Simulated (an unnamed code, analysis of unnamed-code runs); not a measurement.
# Moving an added hole between N sites in Si3N4 (P6_3/m), part 2 of 3

Question: does an added hole stay on the N atom where it is started in Si3N4 (P6_3/m), and if so, how high is the barrier for a hop to another N site nearby? Model: a cell of 56 host atoms.

unnamed code; plane-wave PAW DFT, PBEsol+U; relaxation of all atoms of a supercell at fixed charge in a uniform background; PAW set soft_1.

So far. Step 2 (The cell without the carrier): The largest displacement from an ideal site is 0.046 Å.

### Step 3. The hole on the first site

The nearest neighbour or neighbours of the site start displaced and the site's starting moment is changed by the carrier's spin, since a carrier doesn't trap itself in the undistorted lattice.

The input, A.relax/input.yaml:

```yaml
crystal:
  lattice:
    - [7.62445725, 0.0, 0.0]
    - [-3.81222863, 6.60297367, 0.0]
    - [0.0, 0.0, 11.6410231]
  atoms:
    - { symbol: Si, position: [0.226613, 0.820837, 0.187075] }
    - { symbol: Si, position: [0.406257, 0.22655, 0.062076] }
    - { symbol: Si, position: [0.820895, 0.594764, 0.062075] }
    - { symbol: Si, position: [0.180189, 0.406201, 0.187076] }
    - { symbol: Si, position: [0.594829, 0.774414, 0.187075] }
    - { symbol: Si, position: [0.774474, 0.180128, 0.062076] }
    - { symbol: "N", position: [0.333878, 0.667152, 0.187075] }
    - { symbol: "N", position: [0.667208, 0.333813, 0.06208] }
    - { symbol: "N", position: [0.964735, 0.669113, 0.187074] }
    - { symbol: "N", position: [0.296109, 0.964674, 0.062073] }
    - { symbol: "N", position: [0.669167, 0.704915, 0.062072] }
    - { symbol: "N", position: [0.331915, 0.296048, 0.187075] }
    - { symbol: "N", position: [0.036349, 0.331857, 0.062075] }
    - { symbol: "N", position: [0.704984, 0.036292, 0.187076] }
    - { symbol: Si, position: [0.226613, 0.820839, 0.437075] }
    - { symbol: Si, position: [0.41275, 0.220648, 0.301251] }
    - { symbol: Si, position: [0.820898, 0.594771, 0.312076] }
    - { symbol: Si, position: [0.166839, 0.415438, 0.437074] }
    - { symbol: Si, position: [0.594828, 0.774418, 0.437075] }
    - { symbol: Si, position: [0.774476, 0.180132, 0.312075] }
    - { symbol: "N", position: [0.333877, 0.667152, 0.437075] }
    - { symbol: "N", position: [0.667212, 0.333819, 0.312075] }
    - { symbol: "N", position: [0.964735, 0.669119, 0.437076] }
    - { symbol: "N", position: [0.29611, 0.964674, 0.312074] }
    - { symbol: "N", position: [0.669167, 0.704917, 0.312075] }
    - { symbol: "N", position: [0.331913, 0.296044, 0.437075], spin: 1.0 }
    - { symbol: "N", position: [0.036352, 0.331864, 0.312075] }
    - { symbol: "N", position: [0.704981, 0.036294, 0.437075] }
    - { symbol: Si, position: [0.226609, 0.820833, 0.687076] }
    - { symbol: Si, position: [0.412749, 0.220645, 0.5729] }
    - { symbol: Si, position: [0.820896, 0.594772, 0.562075] }
    - { symbol: Si, position: [0.180185, 0.406194, 0.687075] }
    - { symbol: Si, position: [0.594826, 0.774413, 0.687075] }
    - { symbol: Si, position: [0.774474, 0.180132, 0.562076] }
    - { symbol: "N", position: [0.333874, 0.667147, 0.687076] }
    - { symbol: "N", position: [0.66721, 0.33382, 0.562072] }
    - { symbol: "N", position: [0.964732, 0.66911, 0.687076] }
    - { symbol: "N", position: [0.296109, 0.964674, 0.562077] }
    - { symbol: "N", position: [0.669167, 0.704918, 0.562077] }
    - { symbol: "N", position: [0.331913, 0.296043, 0.687075] }
    - { symbol: "N", position: [0.03635, 0.331861, 0.562075] }
    - { symbol: "N", position: [0.704976, 0.036291, 0.687075] }
    - { symbol: Si, position: [0.226611, 0.820832, 0.937075] }
    - { symbol: Si, position: [0.406255, 0.226545, 0.812075] }
    - { symbol: Si, position: [0.820894, 0.594767, 0.812076] }
    - { symbol: Si, position: [0.180186, 0.406192, 0.937076] }
    - { symbol: Si, position: [0.594827, 0.774411, 0.937074] }
    - { symbol: Si, position: [0.774476, 0.180129, 0.812075] }
    - { symbol: "N", position: [0.333875, 0.667145, 0.937075] }
    - { symbol: "N", position: [0.667208, 0.333814, 0.812076] }
    - { symbol: "N", position: [0.964733, 0.669102, 0.937075] }
    - { symbol: "N", position: [0.296104, 0.964669, 0.812077] }
    - { symbol: "N", position: [0.669171, 0.70492, 0.812075] }
    - { symbol: "N", position: [0.331914, 0.296043, 0.937076] }
    - { symbol: "N", position: [0.03635, 0.331852, 0.812074] }
    - { symbol: "N", position: [0.704982, 0.036291, 0.937075] }
total_charge: 1
basis:
  ecutwfc: 420
  xc_grid: 2
hamiltonian:
  xc: pbesol
  hubbard:
    sites: [{ species: "N", l: p, u_eff: 7.0 }]
    projectors: ortho-atomic
  pseudopotentials: { kind: paw, paw: { folder: soft_1 }, xc_functional: pbe }
kpoints:
  mp_grid: { grid: [1, 1, 1] }
magnetization:
  spin_polarized: true
  initial_magnetization: 1
  spin_locking: { lock_magnetization: hard }
scf:
  occupations: { method: fermi_dirac, width: 0.01 }
  max_iter: 120
  lower_state_search: "off"
output:
  forces: true
relax:
  f_tol: 0.015
  max_steps: 70
  escape_saddle: false
checkpoint:
  write: "../A.relax.run"
  compress: false
  write_wavefunctions: true
  write_every: 100000
```

Launch:

```
$ dft run input.yaml --threads 4 --pin off --max-ram 9420MiB --backend cpu --events-out ev --progress --plain --runs-dir out
```

Numbers of over 12 decimals in the logs are rounded to 6 here.

Log:

```text
[...]
Warning: the atoms were moved onto the symmetric positions of the space group found under crystal.symmetry.tolerance 1.0e-5 (fractional; [...]
[...]
Crystal: 56 atoms, lattice volume = 586.057 Å³
Basis set: ecut = 420 eV, 11469 PW (Γ), exchange–correlation on 108×108×160 points (8 copies of the dense FFT grid, shifted against one another)
Bands: 184, of which v1, the nominal top of the filled ones, is band 128 counted from 1 (127 counted from 0)
Symmetry: 2 space group operations
[...]
k-points: 1
[...]
Starting moments: Σ|m| = 1 μB on 1 of 56 sites
[...]
SCF iter   1: F=—  HF=-26979.212950 eV  |F-HF|=—  |Δ(HF+E_count)|=         —  Δρ=7.72e-2 (↑7.67e-2 ↓7.72e-2)  dr2=1.45e2  dr2_m=2.51e-1  M=1.000 μB ∫|m|=1.234 μB  β_m=0.30  ethr=3.10e-3  ⟨swp⟩=6.0  Hψ=1657  notcnv=0  defer=45
[...]
spin=Collinear: Resta preconditioning applied to the charge; magnetization (m = ρ↑ − ρ↓) channel mixes plain (no charge-response kernel on spin).
SCF iter   2: F=—  HF=-26975.807415 eV  |F-HF|=—  |Δ(HF+E_count)|=    3.41e0  Δρ=4.38e-2 (↑4.32e-2 ↓4.38e-2)  dr2=4.67e1  dr2_m=1.42e-1  M=1.000 μB ∫|m|=1.207 μB  β_m=0.51  ethr=3.10e-3  ⟨swp⟩=3.0  Hψ=702  notcnv=0  defer=96
[...]
SCF iter   9: F=-26985.349897 eV  HF=-26985.349895 eV  |F-HF|=1.84e-6  |Δ(HF+E_count)|=   1.58e-5  Δρ=9.31e-6 (↑9.31e-6 ↓7.99e-6)  dr2=1.90e-6  dr2_m=4.19e-8  M=1.000 μB ∫|m|=1.122 μB  ethr=2.21e-9  ⟨swp⟩=3.0  Hψ=1159  notcnv=0
SCF 1 converged in 9 iterations: F = -26985.349897 eV  dr2 = 1.90e-6
[...]
relax step   1: F+E_penalty+E_count = -26985.34989654 eV  Δ(F+E_penalty+E_count) = +0.000e0 eV  max|allowed force component| = 1.388e0 eV/Å  Δτ_max = 0.0000 Å  (9 SCF iters, dr2 threshold 5.63e-6 eV, accepted)
[...]
relax step   2: F+E_penalty+E_count = -26985.50174205 eV  Δ(F+E_penalty+E_count) = -1.518e-1 eV  max|allowed force component| = 7.500e-1 eV/Å  Δτ_max = 0.0217 Å  (4 SCF iters, dr2 threshold 1.00e-4 eV, accepted)
relax step   3: F+E_penalty+E_count = -26985.54866069 eV  Δ(F+E_penalty+E_count) = -4.692e-2 eV  max|allowed force component| = 6.729e-2 eV/Å  Δτ_max = 0.0247 Å  (5 SCF iters, dr2 threshold 3.52e-5 eV, accepted)
relax step   4: F+E_penalty+E_count = -26985.54956617 eV  Δ(F+E_penalty+E_count) = -9.055e-4 eV  max|allowed force component| = 3.799e-2 eV/Å  Δτ_max = 0.0027 Å  (7 SCF iters, dr2 threshold 2.83e-7 eV, accepted)
SCF iter   1: F=—  HF=-26985.549761 eV  |F-HF|=—  |Δ(HF+E_count)|=         —  Δρ=1.18e-4 (↑9.38e-5 ↓1.18e-4)  dr2=1.75e-4  dr2_m=1.03e-5  M=1.000 μB ∫|m|=1.127 μB  β_m=0.30  ethr=8.53e-7  ⟨swp⟩=4.0  Hψ=869  notcnv=0  defer=96
[...]
SCF iter   7: F=-26985.549699 eV  HF=-26985.549699 eV  |F-HF|=6.33e-10  |Δ(HF+E_count)|=   3.03e-8  Δρ=5.11e-7 (↑3.96e-7 ↓5.11e-7)  dr2=3.12e-9  dr2_m=1.82e-10  M=1.000 μB ∫|m|=1.127 μB  ethr=3.65e-12  ⟨swp⟩=1.0  Hψ=1027  notcnv=0
SCF 5 converged in 7 iterations: F = -26985.549699 eV  dr2 = 3.12e-9
relax step   5: F+E_penalty+E_count = -26985.54969902 eV  Δ(F+E_penalty+E_count) = -1.329e-4 eV  max|allowed force component| = 4.716e-3 eV/Å  Δτ_max = 0.0017 Å  (7 SCF iters, accepted)
NSCF: frozen V_eff on 1 k-points
[...]
SCF converged after 7 iterations
Stability checked in part: among states of this total moment the steps that led to this state did not find it unstable. No probe was made; neither looks for a lower state of another moment (fixed_total_moment; see scf.lower_state_search)
Magnetization: 1.0000 μB (128.0000 up, 127.0000 down)
Absolute magnetization: 1.1287 μB (∫|ρ↑−ρ↓|, with the PAW one-centre terms)
[...]
Per-site moments (μB) at R_I (Å): [(9.87164103507033e-5, 0.713431), (-7.159320292099071e-5, 0.711671), (7.255092535394993e-7, 0.715068), [... 53 left out ...]
Free energy (F): -26985.549699 eV
[...]
Internal energy: -26985.549699 eV  (E = F + TS)
E sigma→0 (E₀):  -26985.549699 eV
Fermi energy:    7.591042 (↑ 9.183572, ↓ 7.589282) eV
[...]
--- Forces (eV/Å), atoms counted from 1 ---
  atom   1  Si     0.00047110    -0.00068536     0.00209306
  atom   2  Si    -0.00050203     0.00082783     0.00065638
  [... 13 atoms left out ...]
  atom  16  Si    -0.00047876     0.00033946     0.00261484
  [... 1 atom left out ...]
  atom  18  Si    -0.00052375     0.00445104     0.00000000
  atom  19  Si     0.00192522    -0.00046125     0.00000000
  [... 1 atom left out ...]
  atom  21  N     -0.00336067     0.00146128     0.00000000
  [... 3 atoms left out ...]
  atom  25  N      0.00088862    -0.00070765     0.00001991
  atom  26  N      0.00123398     0.00010817     0.00000000
  atom  27  N      0.00140644    -0.00251441    -0.00229033
  [... 2 atoms left out ...]
  atom  30  Si    -0.00047876     0.00033946    -0.00261484
  [... 8 atoms left out ...]
  atom  39  N      0.00088862    -0.00070765    -0.00001991
  [... 1 atom left out ...]
  atom  41  N      0.00140644    -0.00251441     0.00229033
  [... 15 atoms left out ...]
  max |Σ_I F_I| component: 8.17e-6 eV/Å
--- Band table (eV) ---
[...]
Occupation matrices written to <dir>
--- Relaxed structure (5 steps of the walk, 5 accepted, 0 SCFs on fresh bases) ---
  F+E_penalty+E_count = -26985.54969902 eV   max|allowed force component| = 4.716e-3 eV/Å
  atoms:
    - { symbol: Si, position: [0.225161, 0.819761, 0.185880] }
    - { symbol: Si, position: [0.406344, 0.226305, 0.060321] }
    [... 13 atoms left out ...]
    - { symbol: Si, position: [0.412239, 0.224095, 0.304299] }
    [... 1 atom left out ...]
    - { symbol: Si, position: [0.172710, 0.416850, 0.437075] }
    - { symbol: Si, position: [0.597880, 0.777023, 0.437075] }
    [... 1 atom left out ...]
    - { symbol: N, position: [0.336109, 0.670253, 0.437075] }
    [... 3 atoms left out ...]
    - { symbol: N, position: [0.667131, 0.702164, 0.312816] }
    - { symbol: N, position: [0.334078, 0.297817, 0.437075] }
    - { symbol: N, position: [0.037220, 0.330923, 0.312519] }
    [... 2 atoms left out ...]
    - { symbol: Si, position: [0.412239, 0.224095, 0.569851] }
    [... 8 atoms left out ...]
    - { symbol: N, position: [0.667131, 0.702164, 0.561334] }
    [... 1 atom left out ...]
    - { symbol: N, position: [0.037220, 0.330923, 0.561631] }
    [... 15 atoms left out ...]
```

Elapsed: 23 s, on 4 threads of Arm Neoverse V2, shared host; peak memory 0.94 GiB; 89 s of CPU time.

Relaxation path:

| step | energy less that of the first step (eV) | largest force component (eV/Å) |
| --- | --- | --- |
| 1 | 0.0000 | 1.3879 |
| 2 | -0.1518 | 0.7500 |
| 3 | -0.1988 | 0.0673 |
| 4 | -0.1997 | 0.0380 |
| 5 | -0.1998 | 0.0047 |

The run keeps the 2 symmetry operations that it works with, so distortions that break them were not tested.

The atoms that moved most (Å):

| atom | dx | dy | dz | length |
| --- | --- | --- | --- | --- |
| Si30 | -0.017 | 0.023 | -0.035 | 0.045 |
| Si16 | -0.017 | 0.023 | 0.035 | 0.045 |
| Si18 | 0.039 | 0.009 | 0.000 | 0.040 |
| Si19 | 0.013 | 0.017 | 0.000 | 0.022 |
| N21 | 0.005 | 0.020 | 0.000 | 0.021 |
| N39 | -0.005 | -0.018 | -0.009 | 0.021 |
| N25 | -0.005 | -0.018 | 0.009 | 0.021 |
| Si2 | 0.002 | -0.002 | -0.020 | 0.021 |

The moves above count from the input, in which the site's nearest neighbours were already displaced; the distances below compare with the cell without the carrier.

Distances from N26 without and with the hole:

| atom | without (Å) | with (Å) |
| --- | --- | --- |
| Si18 | 1.74 | 1.86 |
| Si16 | 1.74 | 1.84 |
| Si30 | 1.74 | 1.84 |
| N24 | 2.81 | 2.80 |
| N38 | 2.81 | 2.80 |
| N27 | 2.81 | 2.80 |
| N41 | 2.81 | 2.80 |

The largest changes of the moments are 0.64 μB on N26, 0.01 μB on N24 and 0.01 μB on N38. The largest part sits on the chosen site.

### Step 4. The hole on the second site

The same start is made on the second site, to get the end of the hop.

B.relax/input.yaml, as its differences from A.relax/input.yaml of step 3:

```diff
@@ -20,9 +20,9 @@
     - { symbol: "N", position: [0.704984, 0.036292, 0.187076] }
-    - { symbol: Si, position: [0.226613, 0.820839, 0.437075] }
-    - { symbol: Si, position: [0.41275, 0.220648, 0.301251] }
+    - { symbol: Si, position: [0.217765, 0.834621, 0.437075] }
+    - { symbol: Si, position: [0.40626, 0.226554, 0.312075] }
     - { symbol: Si, position: [0.820898, 0.594771, 0.312076] }
-    - { symbol: Si, position: [0.166839, 0.415438, 0.437074] }
-    - { symbol: Si, position: [0.594828, 0.774418, 0.437075] }
+    - { symbol: Si, position: [0.166413, 0.383634, 0.437074] }
+    - { symbol: Si, position: [0.617396, 0.783353, 0.437075] }
     - { symbol: Si, position: [0.774476, 0.180132, 0.312075] }
-    - { symbol: "N", position: [0.333877, 0.667152, 0.437075] }
+    - { symbol: "N", position: [0.333877, 0.667152, 0.437075], spin: 1.0 }
     - { symbol: "N", position: [0.667212, 0.333819, 0.312075] }
@@ -31,3 +31,3 @@
     - { symbol: "N", position: [0.669167, 0.704917, 0.312075] }
-    - { symbol: "N", position: [0.331913, 0.296044, 0.437075], spin: 1.0 }
+    - { symbol: "N", position: [0.331913, 0.296044, 0.437075] }
     - { symbol: "N", position: [0.036352, 0.331864, 0.312075] }
@@ -35,3 +35,3 @@
     - { symbol: Si, position: [0.226609, 0.820833, 0.687076] }
-    - { symbol: Si, position: [0.412749, 0.220645, 0.5729] }
+    - { symbol: Si, position: [0.406259, 0.226552, 0.562076] }
     - { symbol: Si, position: [0.820896, 0.594772, 0.562075] }
@@ -89,3 +89,3 @@
 checkpoint:
-  write: "../A.relax.run"
+  write: "../B.relax.run"
   compress: false
```

Log:

```text
[...]
Crystal: 56 atoms, lattice volume = 586.057 Å³
Basis set: ecut = 420 eV, 11469 PW (Γ), exchange–correlation on 108×108×160 points (8 copies of the dense FFT grid, shifted against one another)
Bands: 184, of which v1, the nominal top of the filled ones, is band 128 counted from 1 (127 counted from 0)
Symmetry: 2 space group operations
[...]
k-points: 1
[...]
Starting moments: Σ|m| = 1 μB on 1 of 56 sites
[...]
SCF iter   1: F=—  HF=-26979.480225 eV  |F-HF|=—  |Δ(HF+E_count)|=         —  Δρ=7.70e-2 (↑7.66e-2 ↓7.70e-2)  dr2=1.45e2  dr2_m=2.48e-1  M=1.000 μB ∫|m|=1.231 μB  β_m=0.30  ethr=3.10e-3  ⟨swp⟩=6.0  Hψ=1660  notcnv=0  defer=40
[...]
F+E_penalty+E_count = -26985.98715048 eV   max|allowed force component| = 3.972e-3 eV/Å
  atoms:
    - { symbol: Si, position: [0.225569, 0.820419, 0.186365] }
    - { symbol: Si, position: [0.406461, 0.226158, 0.061611] }
    [... 13 atoms left out ...]
    - { symbol: Si, position: [0.407529, 0.227321, 0.310899] }
    [... 1 atom left out ...]
    - { symbol: Si, position: [0.170850, 0.388322, 0.437075] }
    - { symbol: Si, position: [0.612705, 0.782959, 0.437075] }
    [... 1 atom left out ...]
    - { symbol: N, position: [0.333875, 0.667152, 0.437075] }
    [... 3 atoms left out ...]
    - { symbol: N, position: [0.669501, 0.705330, 0.312165] }
    - { symbol: N, position: [0.330889, 0.292906, 0.437075] }
    - { symbol: N, position: [0.036428, 0.331526, 0.312164] }
    [... 2 atoms left out ...]
    - { symbol: Si, position: [0.407529, 0.227321, 0.563252] }
    [... 8 atoms left out ...]
    - { symbol: N, position: [0.669501, 0.705330, 0.561986] }
    [... 1 atom left out ...]
    - { symbol: N, position: [0.036428, 0.331526, 0.561986] }
    [... 15 atoms left out ...]
[key lines of the parts left out:]
SCF converged after 5 iterations
Magnetization: 1.0000 μB (128.0000 up, 127.0000 down)
Free energy (F): -26985.987150 eV
Fermi energy:    7.827049 (↑ 9.237327, ↓ 7.826280) eV
```

The job ended after 21 s (4 threads; peak memory 0.95 GiB; 77 s of CPU time).

Distances from N21 without and with the hole:

| atom | without (Å) | with (Å) |
| --- | --- | --- |
| Si15 | 1.73 | 1.85 |
| Si19 | 1.73 | 1.85 |
| Si18 | 1.73 | 1.85 |
| N28 | 2.82 | 2.84 |
| N23 | 2.82 | 2.84 |
| N26 | 2.82 | 2.84 |
| N24 | 2.83 | 2.83 |
| N27 | 2.83 | 2.83 |
| N38 | 2.83 | 2.83 |
| N39 | 2.83 | 2.83 |

The largest changes of the moments are 0.65 μB on N21, 0.02 μB on N7 and 0.02 μB on N35. The largest part sits on the chosen site.

(Continued in part 3 of 3.)

[Logs are printed without paths, hosts, clocks, repeated set-up lines and the standing remarks that a program may print on its own settings, such as how far it seeks lower states.]

[Hosts, paths, dates, database ids (printed as entryN), source tags and the programs' standing remarks are cut or masked in the printed files.]
